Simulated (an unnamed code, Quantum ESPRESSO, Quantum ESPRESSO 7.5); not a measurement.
## Screening and band shifts of Hf2NF2 MXene, 1 layer

Aim: how Hf2NF2 MXene, 1 layer screens a field along its normal, and what the field does to its bands.

Method: plane-wave DFT, PBE, GBRV ultrasoft pseudopotentials (geometry and cross-check by the unnamed code with PAW datasets; geometry under PBE), in Quantum ESPRESSO 7.5.

### Step 1. Starting point

The cell holds 5 atoms: 2 F, 2 Hf and 1 N. Cell: a = 3.217 Å, b = 3.217 Å, c = 21.684 Å, α = 90.0°, β = 90.0°, γ = 120.0°. It derives from Hf2NF2. Vacuum lies along c.

This run has no spin polarisation although its electron count is odd. A spin-polarised state was not tried and may lie lower.

### Step 2. Geometry from the unnamed code

The geometry comes first, from a plane-wave PAW code, so that the later runs on this slab share one structure.

File input.yaml:

```yaml
crystal:
  lattice:
    - [3.2175, 0.0, 0.0]
    - [-1.60875, 2.7864367367, 0.0]
    - [0.0, 0.0, 21.6840795576]
  atoms:
    - { symbol: F, position: [0.3333333333, 0.6666666667, 0.3919926588] }
    - { symbol: Hf, position: [0.6666666667, 0.3333333333, 0.441452909] }
    - { symbol: "N", position: [0.0, 0.0, 0.5] }
    - { symbol: Hf, position: [0.3333333333, 0.6666666667, 0.558547091] }
    - { symbol: F, position: [0.6666666667, 0.3333333333, 0.6080073412] }
kpoints:
  mp_grid: { grid: [12, 12, 1] }
hamiltonian:
  xc: pbe
scf:
  occupations: { method: fermi_dirac, width: 0.05 }
  convergence: { dr2_threshold: 1.0e-08 }
efield:
  axis: 3
  dipole_correction: true
  ramp_position: 0.97
  ramp_width: 0.04
relax:
  f_tol: 0.01
  cell: { fix: [c, alpha, beta] }
output:
  write_potential: true
  write_density: true
  volumetric_format: npy
```

Command:

```bash
$ dft run input.yaml --threads 4 --pin off --max-ram 8192MiB --backend cpu --events-out ev --progress --plain --runs-dir out
```

Numbers of over 12 decimals in the logs are rounded to 6 here.

Log:

```text
Warning: relax.cell: scf.convergence.dr2_threshold = 1e-8 eV is looser than the 5e-10 eV advised for a relaxation that steers and ends on the stress (1e-10 eV for each atom of the cell: 5). What an SCF threshold leaves in a stress goes as its square root, and in the free energy as the threshold itself, and one threshold admits the most on a small cell: [figures from the program's tests cut] Set scf.convergence.dr2_threshold to 5e-10 eV or tighter. The threshold is an SCF's pass mark: one that does not reach it within its budget of iterations ends unconverged, or closes short of it on a stop that the run arms, and scf.convergence.dr2_threshold's page says what that costs each kind of run
Engine: dft, aarch64-unknown-linux-gnu
Pseudopotentials: kind: paw
Pseudopotential: F, paw, valence charge 7, recommended cutoff 420 eV (normal), F.paw
Pseudopotential: Hf, paw, valence charge 26, recommended cutoff 420 eV (normal), Hf.paw
Pseudopotential: N, paw, valence charge 5, recommended cutoff 420 eV (normal), N.paw
Functional definition: PBE
  parameter kappa = 0.804
  parameter beta = 0.066725
  exchange = pbe_x(kappa = kappa, mu = beta*pi^2/3)
  correlation = pbe_c(beta = beta)
Crystal: 5 atoms, lattice volume = 194.406 Å³
Basis set: ecut = 420 eV, 3841 PW (Γ), exchange–correlation on 48×48×300 points (8 copies of the dense FFT grid, shifted against one another)
Bands: 43, of which v1, the nominal top of the filled ones, is band 36 counted from 1 (35 counted from 0)
Symmetry: 6 space group operations
k-points: 19 of 144 (time reversal used)
Non-local potential: F, projectors of the file, l = 0: 2, l = 1: 2, l = 2: 1
Non-local potential: Hf, projectors of the file, l = 0: 3, l = 1: 2, l = 2: 2, l = 3: 3
Non-local potential: N, projectors of the file, l = 0: 2, l = 1: 2, l = 2: 1
PAW form: soft (Blöchl's): semilocal exchange-correlation on the pseudo side does not see the compensation charge
PAW one-centre angular grid: F, 110 points (default); XC on 64 Gauss nodes
PAW one-centre angular grid: Hf, 590 points (default); XC on 64 Gauss nodes
PAW one-centre angular grid: N, 110 points (default); XC on 64 Gauss nodes
Initial density: superposition of atomic densities (neutral atoms: chi_scale 0, normalization atom), corrected by the library's trained network
Initial wavefunctions: pseudopotential atomic-orbital guess
Functional: x = pbe(κ = 0.804, μ = 0.219515), c = pbe(β = 0.066725)
SCF iter   1: F=—  HF=-33448.189280 eV  |F-HF|=—  |Δ(HF+E_count)|=         —  Δρ=4.88e-3  dr2=3.95e-2  ethr=1.77e-3  p=-0.000 e·Å  D=-2.73e-4 V/Å  ΔV_dip=0.01 eV  dr2_dipole=2.69e-6  V_vac-E_F(+/−)=2.09/2.08 eV  ⟨swp⟩=7.0  Hψ=3349  notcnv=0
efield: sawtooth ramp at fractional position 0.9700 (set: `efield.ramp_position`, or a place that a band, a saddle search or an elastic batch's reference lends), width 0.0400; the density the first Hamiltonian is built on has a dipole p = -0.000 e·Å; the dipole correction subtracts the counter field D = -2.73e-4 V/Å, which shifts the + side's vacuum level by +0.01 eV against the − side's; the planar-averaged density in the ramp window peaks in size at 3.8e-5 e/Å³
preconditioner: auto → LDOS  [insulator: Δε(μ)=0.175 eV  Ē_g=18.304 eV  σ=0.050 eV  W_gap=0.68  n_scr=32 (ndim 8)  ℏωp=21.8 eV  f_vac=0.684  D(μ)=1.25/eV (n_scr^D=6)  ε∞_Penn≈2.4  β→1.0]
SCF iter   2: F=—  HF=-33448.194429 eV  |F-HF|=—  |Δ(HF+E_count)|=   5.15e-3  Δρ=4.54e-3  dr2=3.05e-2  ethr=5.57e-5  p=0.000 e·Å  D=1.68e-5 V/Å  ΔV_dip=-0.00 eV  dr2_dipole=3.23e-7  V_vac-E_F(+/−)=2.09/2.09 eV  ⟨swp⟩=3.2  Hψ=1979  notcnv=0  defer=19
SCF iter   3: F=—  HF=-33448.187668 eV  |F-HF|=—  |Δ(HF+E_count)|=   6.76e-3  Δρ=4.16e-4  dr2=8.09e-4  ethr=4.30e-5  p=-0.000 e·Å  D=-3.58e-6 V/Å  ΔV_dip=0.00 eV  dr2_dipole=1.55e-8  V_vac-E_F(+/−)=2.02/2.02 eV  ⟨swp⟩=2.0  Hψ=1444  notcnv=0  defer=19
SCF iter   4: F=—  HF=-33448.187619 eV  |F-HF|=—  |Δ(HF+E_count)|=   4.87e-5  Δρ=2.04e-4  dr2=7.23e-5  ethr=1.14e-6  p=0.000 e·Å  D=1.51e-5 V/Å  ΔV_dip=-0.00 eV  dr2_dipole=5.76e-8  V_vac-E_F(+/−)=1.94/1.95 eV  ⟨swp⟩=2.7  Hψ=1484  notcnv=0  defer=19
SCF iter   5: F=—  HF=-33448.187632 eV  |F-HF|=—  |Δ(HF+E_count)|=   1.31e-5  Δρ=7.14e-5  dr2=8.66e-6  ethr=1.02e-7  p=0.000 e·Å  D=1.25e-5 V/Å  ΔV_dip=-0.00 eV  dr2_dipole=3.43e-8  V_vac-E_F(+/−)=1.94/1.94 eV  ⟨swp⟩=2.1  Hψ=1510  notcnv=0  defer=19
SCF iter   6: F=—  HF=-33448.187512 eV  |F-HF|=—  |Δ(HF+E_count)|=   1.20e-4  Δρ=1.65e-5  dr2=6.43e-7  ethr=1.22e-8  p=0.000 e·Å  D=1.39e-5 V/Å  ΔV_dip=-0.00 eV  dr2_dipole=2.01e-9  V_vac-E_F(+/−)=1.94/1.94 eV  ⟨swp⟩=3.0  Hψ=1880  notcnv=0  defer=18
SCF iter   7: F=—  HF=-33448.187511 eV  |F-HF|=—  |Δ(HF+E_count)|=   1.93e-7  Δρ=6.70e-6  dr2=1.18e-7  ethr=9.06e-10  p=0.000 e·Å  D=1.29e-5 V/Å  ΔV_dip=-0.00 eV  dr2_dipole=2.63e-11  V_vac-E_F(+/−)=1.94/1.94 eV  ⟨swp⟩=2.3  Hψ=1530  notcnv=0  defer=18
SCF iter   8: F=-33448.187511 eV  HF=-33448.187511 eV  |F-HF|=3.38e-9  |Δ(HF+E_count)|=   2.34e-8  Δρ=2.03e-6  dr2=9.19e-9  ethr=1.41e-11  p=0.000 e·Å  D=1.28e-5 V/Å  ΔV_dip=-0.00 eV  dr2_dipole=1.93e-11  V_vac-E_F(+/−)=1.94/1.94 eV  ⟨swp⟩=8.4  Hψ=6888  notcnv=0
SCF 1 converged in 8 iterations: F = -33448.187511 eV  dr2 = 9.19e-9
  greatest PAW one-centre occupation: 0.998 electrons in one spin orbital (limit 2), on the Hf atom at site 3 (counted from 0), in its partial waves of l = 3
relax step   1: F+E_penalty+E_count = -33448.18751130 eV  Δ(F+E_penalty+E_count) = +0.000e0 eV  max|allowed force component| = 4.558e0 eV/Å  Δτ_max = 0.0000 Å  P = +3.648 GPa  Ω = 194.406 Å³  fix = [c, alpha, beta]  reactions: c +2.308 GPa  (8 SCF iters, accepted)
Crystal: 5 atoms, lattice volume = 199.309 Å³
Basis set: ecut = 420 eV, 3949 PW (Γ), exchange–correlation on 48×48×300 points (8 copies of the dense FFT grid, shifted against one another)
Initial density: handed on by an earlier stage of this run
Initial wavefunctions: those handed on with the density
iter 1 solved again at ethr=3.95e-4 eV; its pass at ethr=3.10e-3 eV (dr2=2.80e-1 eV) is discarded
SCF iter   1: F=—  HF=-33449.196652 eV  |F-HF|=—  |Δ(HF+E_count)|=         —  Δρ=1.27e-2  dr2=2.81e-1  ethr=3.95e-4  p=0.000 e·Å  D=1.28e-5 V/Å  ΔV_dip=-0.00 eV  dr2_dipole=9.37e-11  V_vac-E_F(+/−)=2.65/2.65 eV  ⟨swp⟩=1.5  Hψ=4548  notcnv=0  defer=1
[...]
relax step   6: F+E_penalty+E_count = -33449.23259614 eV  Δ(F+E_penalty+E_count) = +1.670e-3 eV  max|allowed force component| = 1.037e-1 eV/Å  Δτ_max = 0.0198 Å  P = +0.067 GPa  Ω = 200.585 Å³  energy of the carried Pulay correction = -7.310e-3 eV  fix = [c, alpha, beta]  reactions: c +0.217 GPa  (7 SCF iters, accepted)
relax step   7: F+E_penalty+E_count = -33449.23450190 eV  Δ(F+E_penalty+E_count) = -1.906e-3 eV  max|allowed force component| = 2.924e-2 eV/Å  Δτ_max = 0.0145 Å  P = -0.038 GPa  Ω = 199.772 Å³  energy of the carried Pulay correction = -6.361e-3 eV  fix = [c, alpha, beta]  reactions: c -0.115 GPa  (7 SCF iters, accepted)
relax step   8: F+E_penalty+E_count = -33449.23436870 eV  Δ(F+E_penalty+E_count) = +1.332e-4 eV  max|allowed force component| = 5.259e-4 eV/Å  Δτ_max = 0.0029 Å  P = -0.017 GPa  Ω = 199.943 Å³  energy of the carried Pulay correction = -6.560e-3 eV  fix = [c, alpha, beta]  reactions: c -0.048 GPa  (6 SCF iters, accepted)
relax step   9: F+E_penalty+E_count = -33449.24246712 eV  Δ(F+E_penalty+E_count) = -8.098e-3 eV  max|allowed force component| = 1.346e-4 eV/Å  Δτ_max = 0.0000 Å  P = +0.058 GPa  Ω = 199.943 Å³  fix = [c, alpha, beta]  reactions: c -0.001 GPa  stress off target by 8.69e-2 GPa on what of the cell is left free  SCF on the basis re-selected at this cell (its energy is not comparable with the rows above)  (5 SCF iters)
relax step  10: F+E_penalty+E_count = -33449.24218970 eV  Δ(F+E_penalty+E_count) = +2.774e-4 eV  max|allowed force component| = 5.797e-3 eV/Å  Δτ_max = 0.0020 Å  P = +0.010 GPa  Ω = 200.263 Å³  energy of the carried Pulay correction = -3.783e-4 eV  fix = [c, alpha, beta]  reactions: c +0.001 GPa  (5 SCF iters, accepted)
iter 1 solved again at ethr=8.56e-7 eV; its pass at ethr=3.10e-3 eV (dr2=6.08e-4 eV) is discarded
SCF iter   1: F=—  HF=-33449.242572 eV  |F-HF|=—  |Δ(HF+E_count)|=         —  Δρ=8.55e-6  dr2=3.53e-8  ethr=8.56e-7  p=0.000 e·Å  D=8.54e-7 V/Å  ΔV_dip=-0.00 eV  dr2_dipole=1.52e-13  V_vac-E_F(+/−)=3.23/3.23 eV  ⟨swp⟩=4.0  Hψ=5893  notcnv=0
efield: sawtooth ramp at fractional position 0.9700 (set: `efield.ramp_position`, or a place that a band, a saddle search or an elastic batch's reference lends), width 0.0400; the density the first Hamiltonian is built on has a dipole p = 0.000 e·Å; the dipole correction subtracts the counter field D = 8.54e-7 V/Å, which shifts the + side's vacuum level by -0.00 eV against the − side's; the planar-averaged density in the ramp window peaks in size at 1.5e-7 e/Å³
eigensolver tolerance schedule: the retry pair's looser diagonalisation over-reported the residual by 17206.41 of it (diagonalisation noise at an unbounded share of the residual, at the tolerance the schedule requests for it); recorded, not acted on — ethr = c·dr2/N_el stays at c = 1.0e-1
preconditioner: auto → LDOS  [metal: Δε(μ)=0.085 eV  Ē_g=18.072 eV  σ=0.050 eV  W_gap=0.40  n_scr=32 (ndim 8)  ℏωp=21.5 eV  f_vac=0.684  D(μ)=2.01/eV (n_scr^D=8)  β→1.0]
SCF iter   2: F=—  HF=-33449.242513 eV  |F-HF|=—  |Δ(HF+E_count)|=   5.92e-5  Δρ=6.48e-6  dr2=5.17e-8  ethr=4.97e-11  p=0.000 e·Å  D=1.56e-6 V/Å  ΔV_dip=-0.00 eV  dr2_dipole=9.78e-14  V_vac-E_F(+/−)=3.23/3.23 eV  ⟨swp⟩=4.8  Hψ=3043  notcnv=0
SCF iter   3: F=-33449.242513 eV  HF=-33449.242513 eV  |F-HF|=3.00e-9  |Δ(HF+E_count)|=   1.65e-8  Δρ=1.76e-6  dr2=3.78e-9  ethr=1.41e-11  p=0.000 e·Å  D=1.11e-6 V/Å  ΔV_dip=-0.00 eV  dr2_dipole=7.55e-14  V_vac-E_F(+/−)=3.23/3.23 eV  ⟨swp⟩=12.6  Hψ=7874  notcnv=0
SCF 11 converged in 3 iterations: F = -33449.242513 eV  dr2 = 3.78e-9
relax step  11: F+E_penalty+E_count = -33449.24251313 eV  Δ(F+E_penalty+E_count) = -3.234e-4 eV  max|allowed force component| = 5.741e-3 eV/Å  Δτ_max = 0.0000 Å  P = +0.012 GPa  Ω = 200.263 Å³  fix = [c, alpha, beta]  reactions: c +0.001 GPa  stress off target by 1.72e-2 GPa on what of the cell is left free  SCF on the basis re-selected at this cell (its energy is not comparable with the rows above)  (3 SCF iters)
basis re-selected at this cell: Δ(F+E_penalty+E_count) = -3.234e-4 eV, ΔP = +0.001 GPa vs the last step (what re-selecting the basis moved, of the pressure what is left beyond the Pulay correction that the steps carried, after the strain that the cell walked since its last selection, with what the two solves' SCF thresholds leave and, on support functions, any second-order correction that the steps lacked; it is no m [...]
WARN: The output density's exchange-correlation potential varies sharply where the density is thin. Do not read a vacuum level from v_tot or v_xc, or from such a field of the output density. On a cell that repeats whose density bears no net charge and no dipole along the vacuum's axis use v_es (v_loc + v_h of the components); under efield.dipole_correction with no amplitude use v_es + v_field, which holds any externa [...]
SCF converged after 3 iterations
Free energy (F): -33449.242513 eV
Harris-Foulkes:  -33449.242513 eV  (|F-HF|=3.00e-9)
Internal energy: -33449.227019 eV  (E = F + TS)
E sigma→0 (E₀):  -33449.234766 eV
Entropy (-TS):   -0.015495 eV (-3.099 meV/atom)
Fermi energy:    3.609734 eV
Dipole field:    D = 0.000001 V/Å  (p = 0.000001 e·Å, saw-weighted, corrected)
Work function:   Φ+ = 3.2321 eV   Φ− = 3.2321 eV
Levels:          The Fermi level and band energies are counted from a zero that moves with the ramp; work functions are not
--- Per-component energies (eV) ---
  E_band       = -1024.227404
  E_kinetic    = 1395.511841
  E_local      = -112875.850385  (includes V_loc(G=0)·N_el)
  E_nonlocal   = -2296.808800
  E_hartree    = 55433.751594
  E_xc         = -820.759462
  E_vxc        = -815.253039  (∫ρ·V_xc dr)
  E_paw        = -14381.192724  (= ΣΔE_a)
  E_vpaw       = 2700.657218  (= ΣTr[D̂ρ^β])
  E_aug_tail   = 0.004198  (compensation charges beyond the density's cutoff)
  E_efield     = 0.000000  (sawtooth field / dipole correction)
  E_vefield    = -0.000011  (∫n·V_field dr)
  E_ewald      = 40096.116719
  E_smearing   = -0.015495  (= −TS)
  E_closure    = 0.000000  (closes the sum)
  Σ components = -33449.242513   (vs F -33449.242513, Δ=0.00e0)
--- Forces (eV/Å), atoms counted from 1 ---
  atom   1  F      0.00000000    -0.00000000     0.00245272
  atom   2  Hf    -0.00000000     0.00000000    -0.00574079
  atom   3  N      0.00000000     0.00000000     0.00000039
  atom   4  Hf     0.00000000    -0.00000000     0.00574134
  atom   5  F     -0.00000000     0.00000000    -0.00245292
  max |Σ_I F_I| component: 7.40e-7 eV/Å
--- Stress (GPa, compression-positive) ---
        0.017177       0.000000       0.000000
        0.000000       0.017177       0.000000
        0.000000       0.000000       0.000636
  P = ⅓ Tr σ = 0.0117 GPa (0.117 kbar)
--- Band table (eV; the first three rows and the last of 19) ---
  k-point 0: bands = [... 32 lower, -2.1952, -2.1952, 3.0613, 3.0613, 3.5222, 4.1077, 4.4761, 5.8241, ... 3 higher]
  k-point 1: bands = [... 32 lower, -2.3657, -2.2272, 2.7353, 3.2158, 3.8012, 4.0731, 4.8031, 5.4071, ... 3 higher]
  k-point 2: bands = [... 32 lower, -2.5534, -2.2912, 2.1382, 3.6591, 3.9536, 4.4855, 5.0491, 5.6367, ... 3 higher]
  k-point 18: bands = [... 32 lower, -3.0157, -2.3715, 3.4159, 3.5223, 3.5223, 5.9983, 6.7791, 6.7791, ... 3 higher]
--- Relaxed structure (9 steps of the walk, 9 accepted, 2 SCFs on fresh bases) ---
  F+E_penalty+E_count = -33449.24251313 eV   max|allowed force component| = 5.741e-3 eV/Å   (the final SCF, on the basis selected at the relaxed cell)
  cell:  # Å, volume = 200.2634 Å³
    - [3.265615, 0, 0]
    - [-1.632808, 2.828106, 0]
    - [0, 0, 21.6840795576]
  atoms:
    - { symbol: F, position: [0.333333, 0.666667, 0.385346] }
    - { symbol: Hf, position: [0.666667, 0.333333, 0.447240] }
    - { symbol: N, position: [0, 0, 0.500000] }
    - { symbol: Hf, position: [0.333333, 0.666667, 0.552760] }
    - { symbol: F, position: [0.666667, 0.333333, 0.614654] }
```

Run time: 40 s. Hardware: 4 threads of Arm Neoverse V2, shared host; peak memory 0.57 GiB.

Relaxation path:

| step | energy less that of the first step (eV) | largest force component (eV/Å) | pressure (GPa) | volume (Å³) |
| --- | --- | --- | --- | --- |
| 1 | 0.0000 | 4.5580 | 3.65 | 194.41 |
| 2 | -0.9252 | 1.6141 | 2.61 | 199.31 |
| 3 | -1.0332 | 0.1477 | -0.27 | 196.17 |
| 4 | -1.0381 | 0.2359 | -0.06 | 196.81 |
| 5 | -1.0468 | 0.1290 | 0.05 | 198.93 |
| 6 | -1.0451 | 0.1037 | 0.07 | 200.59 |
| 7 | -1.0470 | 0.0292 | -0.04 | 199.77 |
| 8 | -1.0469 | 0.0005 | -0.02 | 199.94 |
| 9* | -1.0550 | 0.0001 | 0.06 | 199.94 |
| 10 | -1.0547 | 0.0058 | 0.01 | 200.26 |
| 11* | -1.0550 | 0.0057 | 0.01 | 200.26 |

Relaxation steps marked * repeat the geometry before them on a plane-wave basis chosen anew for their cell, so energy and pressure can jump there.

Forces are held to the 6 operations that the run works with; a distortion that breaks them can't arise in this run.

| cell as run | before | after | change |
| --- | --- | --- | --- |
| a (Å) | 3.217 | 3.266 | +1.5 % |
| b (Å) | 3.217 | 3.266 | +1.5 % |

The atoms that moved most (Å, along periodic axes as changes of fractional coordinates times the final cell, across vacuum about the mean position):

| atom | dx | dy | dz | length |
| --- | --- | --- | --- | --- |
| F5 | 0.000 | 0.000 | 0.144 | 0.144 |
| F1 | 0.000 | 0.000 | -0.144 | 0.144 |
| Hf4 | 0.000 | 0.000 | -0.125 | 0.125 |
| Hf2 | 0.000 | 0.000 | 0.125 | 0.125 |

Final coordinates:

```xyz
5
Lattice="3.2656 0.0000 0.0000 -1.6328 2.8281 0.0000 0.0000 0.0000 21.6841" Properties=species:S:1:pos:R:3
F     0.0000    1.8854    8.3559
Hf    1.6328    0.9427    9.6980
N     0.0000    0.0000   10.8420
Hf    0.0000    1.8854   11.9861
F     1.6328    0.9427   13.3282
```

Numbers from this step:

| Property | Result |
| --- | --- |
| free energy | -33449.2425 eV |
| energy at zero smearing | -33449.2348 eV |
| smearing term TS | 0.01549 eV |
| Fermi energy | 3.610 eV |
| symmetry operations | 6 |
| work function of the upper face | 3.232 eV |
| work function of the lower face | 3.232 eV |
| dipole along the normal | 8.23e-7 e·Å |

(Continued in part 2 of 6.)

[Logs are printed without paths, hosts, clocks, repeated set-up lines and the standing remarks that a program may print on its own settings, such as how far it seeks lower states.]

[Hosts, paths, dates, database ids (printed as entryN), source tags and the programs' standing remarks are cut or masked in the printed files.]

[Maps of the electrostatic potential energy from the unnamed code leave out the sawtooth potential of an applied field or a dipole correction, so their vacuum need not be flat; planar profiles and work functions include it.]
